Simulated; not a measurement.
# 1T-ZnBr2 bilayer (AA) in a perpendicular field, part 5 of 5

What dipole does a perpendicular field induce in the 1T-ZnBr2 bilayer (AA), and does the gap follow? A positive field points along +c.

Plane-wave DFT, PBE-D3(BJ), built-in PAW (the session's first sound run).

So far. Step 23 (Same geometry, cutoff 420 eV, functional HSE06 (run 2)): The dipole is -0.0599 e·Å. Step 25 (Response at this level): The induced dipole is that of a conductor 8.93 Å thick.

### Step 26. A changed input (continued)

Electronic bands along the path, in eV, zero at the Fermi level of the run, which the smearing sets inside the gap:

```
  point  band 23  band 24  band 25  band 26  band 27  band 28  band 29  band 30
      Γ    -1.80    -1.80    -1.71    -1.71     1.68     2.27     3.80     3.89
halfway    -2.53    -2.09    -1.87    -1.75     2.49     2.73     4.47     4.79
      M    -2.28    -2.17    -2.02    -1.88     1.69     1.84     4.54     4.63
halfway    -2.46    -2.36    -2.20    -2.08     2.21     2.32     5.25     5.57
      K    -2.54    -2.53    -2.20    -2.18     2.38     2.72     5.63     5.64
halfway    -2.41    -2.32    -2.16    -1.92     2.72     2.82     5.16     5.30
      Γ    -1.80    -1.80    -1.71    -1.71     1.68     2.27     3.80     3.89
```

```
                               quantity  this run  earlier run  difference
          dipole along the normal (e·Å)   0.03083      0.03083      2.7e-7
                gap along the path (eV)     3.369        3.369           0
smallest direct gap along the path (eV)     3.393        3.393           0
                 gap on the k-mesh (eV)     3.369        3.369     -1.1e-9
```

Nothing in the table moves by 0.01 in its unit (for the dipole 0.5 % and 5e-5 e·Å).

### Step 27. A changed input

This step: plane-wave DFT, PBE-D3(BJ), built-in PAW, but for the change named below.

Another changed input: it repeats the earlier run at 0.05 V/Å with scf.mixing.algorithm to anderson, scf.mixing.beta to 0.5 and hamiltonian.xc from pbe to r2scan.

The input, input.yaml:

```yaml
crystal:
  lattice:
    - [3.7445244727, 0.0, 0.0]
    - [-1.8722622363, 3.2428533184, 0.0]
    - [0.0, 0.0, 27.2222969501]
  atoms:
    - { symbol: Br, position: [0.6666666667, 0.3333333333, 0.3306113373] }
    - { symbol: Zn, position: [0.0, 0.0, 0.3854233633] }
    - { symbol: Br, position: [0.3333333333, 0.6666666667, 0.4400561403] }
    - { symbol: Br, position: [0.6666666667, 0.3333333333, 0.5599438597] }
    - { symbol: Zn, position: [0.0, 0.0, 0.6145766367] }
    - { symbol: Br, position: [0.3333333333, 0.6666666667, 0.6693886627] }
kpoints:
  mp_grid: { grid: [18, 18, 1] }
  band_path:
    path: [[0, 0, 0], [0.5, 0, 0], [0.33333333, 0.33333333, 0], [0, 0, 0]]
    npoints: 16
hamiltonian:
  xc: r2scan
  dispersion: d3bj
scf:
  occupations: { method: fermi_dirac, width: 0.05 }
  convergence: { dr2_threshold: 1.0e-10 }
  mixing: { algorithm: anderson, beta: 0.5 }
efield:
  axis: 3
  dipole_correction: true
  ramp_position: 0.97
  ramp_width: 0.06
  amplitude: 0.05
output:
  write_potential: true
  write_density: true
  volumetric_format: npy
```

Command:

```
$ dft run input.yaml --threads 4 --pin off --max-ram 12288MiB --backend cpu --events-out ev --progress --plain --runs-dir out
```

Numbers of over 12 decimals in the logs are rounded to 6 here.

What it wrote:

```text
Warning: the engine holds no damping parameters fitted to this dispersion correction and functional, so the run takes those fitted to r2scan beside the three-body term, which d3bj leaves out (hamiltonian.dispersion, under Limitations)
[...]
Crystal: 6 atoms, lattice volume = 330.559 Å³
Basis set: ecut = 500 eV, 8355 PW (Γ), exchange–correlation on 120×120×800 points (64 copies of the dense FFT grid, shifted against one another)
Bands: 32, of which v1, the nominal top of the filled ones, is band 26 counted from 1 (25 counted from 0)
Symmetry: 6 space group operations
k-points: 37 of 324 (time reversal used)
[...]
SCF iter   1: F=—  HF=-17829.217073 eV  |F-HF|=—  |Δ(HF+E_count)|=         —  Δρ=7.26e-3  dr2=1.06e-1  dr2_τ=1.28e-2  ethr=1.77e-3  p=0.000 e·Å  D=6.99e-14 V/Å  ΔV_dip=-0.00 eV  dr2_dipole=4.40e-3  V_vac-E_F(+/−)=6.01/4.76 eV  ⟨swp⟩=13.5  Hψ=7934  notcnv=0
[...]
SCF iter  13: F=-17829.219674 eV  HF=-17829.219674 eV  |F-HF|=6.55e-11  |Δ(HF+E_count)|=  3.24e-10  Δρ=3.13e-8  dr2=1.24e-12  dr2_τ=6.35e-14  ethr=1.00e-12  p=0.030 e·Å  D=1.65e-2 V/Å  ΔV_dip=-0.45 eV  dr2_dipole=2.12e-15  V_vac-E_F(+/−)=5.71/4.91 eV  ⟨swp⟩=3.2  Hψ=3013  notcnv=0
SCF 1 converged in 13 iterations: F = -17829.219674 eV  dr2 = 1.24e-12
[...]
SCF converged after 13 iterations
[...]
Free energy (F): -17829.219674 eV
[...]
Internal energy: -17829.219674 eV  (E = F + TS)
E sigma→0 (E₀):  -17829.219674 eV
Fermi energy:    -0.479954 eV
Dipole field:    D = 0.016495 V/Å  (p = 0.030133 e·Å, saw-weighted, corrected)
Work function:   not extracted (applied field tilts the vacuum); planar V_es + V_field profile in the machine report
[...]
--- Band table (eV; the first three rows and the last of 37) ---
  k-point 0: bands = [... 22 lower, -2.6043, -2.6043, -2.5051, -2.5051, 1.5818, 2.1548, 3.7247, 3.8146, ... 2 higher]
  k-point 1: bands = [... 22 lower, -2.6971, -2.5964, -2.5923, -2.4912, 1.7202, 2.2434, 3.8821, 3.9727, ... 2 higher]
  k-point 2: bands = [... 22 lower, -2.9214, -2.8372, -2.5848, -2.4787, 2.0479, 2.4343, 4.2614, 4.3606, ... 2 higher]
  k-point 36: bands = [... 22 lower, -3.3392, -3.3314, -2.9985, -2.9857, 2.1202, 2.4752, 5.5341, 5.5503, ... 2 higher]
```

Wall time 22 s (4 threads of AMD EPYC 9R14 (Zen 4), shared host); peak memory 1.5 GiB.

Numbers from this step:

```
gap on the k-mesh                  : 3.924 eV
dipole along the normal            : 0.03013 e·Å
gap along the path                 : 3.925 eV
smallest direct gap along the path : 4.087 eV
gap, the smaller of path and mesh  : 3.924 eV
```

Electronic bands along the path, in eV, zero at the Fermi level of the run, which the smearing sets inside the gap:

```
  point  band 23  band 24  band 25  band 26  band 27  band 28  band 29  band 30
      Γ    -2.12    -2.12    -2.03    -2.03     2.06     2.63     4.20     4.29
halfway    -2.85    -2.40    -2.19    -2.06     2.76     3.00     4.90     5.24
      M    -2.60    -2.49    -2.34    -2.20     1.93     2.07     4.89     5.00
halfway    -2.78    -2.69    -2.52    -2.40     2.44     2.56     5.62     5.97
      K    -2.86    -2.85    -2.52    -2.51     2.60     2.96     6.01     6.03
halfway    -2.72    -2.63    -2.47    -2.24     2.98     3.08     5.65     5.73
      Γ    -2.12    -2.12    -2.03    -2.03     2.06     2.63     4.20     4.29
```

```
                               quantity  this run  earlier run  difference
          dipole along the normal (e·Å)   0.03013      0.03083     -7.0e-4
                gap along the path (eV)     3.925        3.369        0.56
smallest direct gap along the path (eV)     4.087        3.393        0.69
                 gap on the k-mesh (eV)     3.924        3.369        0.56
```

What moves beyond 0.01 in its unit (for the dipole 0.5 % and 5e-5 e·Å): smallest direct gap along the path (+0.694 eV), gap on the k-mesh (+0.556 eV), gap along the path (+0.556 eV) and dipole along the normal (-0.000698 e·Å).

### Step 28. Summary of results

| Property | Result |
| --- | --- |
| gap without field | 3.39 eV |
| ionisation energy, upper face | 6.97 eV |
| electron affinity, upper face | 3.57 eV |
| equivalent conductor thickness, atoms held | 9.19 Å |
| equivalent conductor thickness, atoms relaxed | 9.83 Å |
| equivalent conductor thickness, LDA | 9.27 Å |
| equivalent conductor thickness, PBE | 9.19 Å |
| equivalent conductor thickness, r2SCAN | 8.98 Å |
| equivalent conductor thickness, HSE06 | 8.93 Å |

**Reading.** The induced dipole equals that of a perfect conductor 9.19 Å thick, while the outer atoms lie 9.22 Å apart; an out-of-plane ε follows only once a thickness t is chosen, by 1 − 1/ε = 9.19 Å / t. The gap goes from 3.39 eV to 2.98 eV at 0.3 V/Å. In a field the lowest empty level of a wide-gap layer can be a state in the vacuum, whose place depends on the cell. Letting the atoms follow the field adds 0.64 Å to the equivalent conductor thickness: the ionic part of the response. Across the functionals the thickness runs from 8.93 to 9.27 Å; those runs use a coarser k-mesh, so they are to be compared with each other. Semilocal functionals give gaps that are too small, and excitons are not included. Spin-orbit coupling is left out.

[Logs are printed without paths, hosts, clocks, repeated set-up lines and the standing remarks that a program may print on its own settings, such as how far it seeks lower states.]

[Hosts, paths, dates, database ids (printed as entryN), source tags and the programs' standing remarks are cut or masked in the printed files.]

[Maps of the electrostatic potential energy from the program leave out the sawtooth potential of an applied field or a dipole correction, so their vacuum need not be flat; planar profiles and work functions include it.]
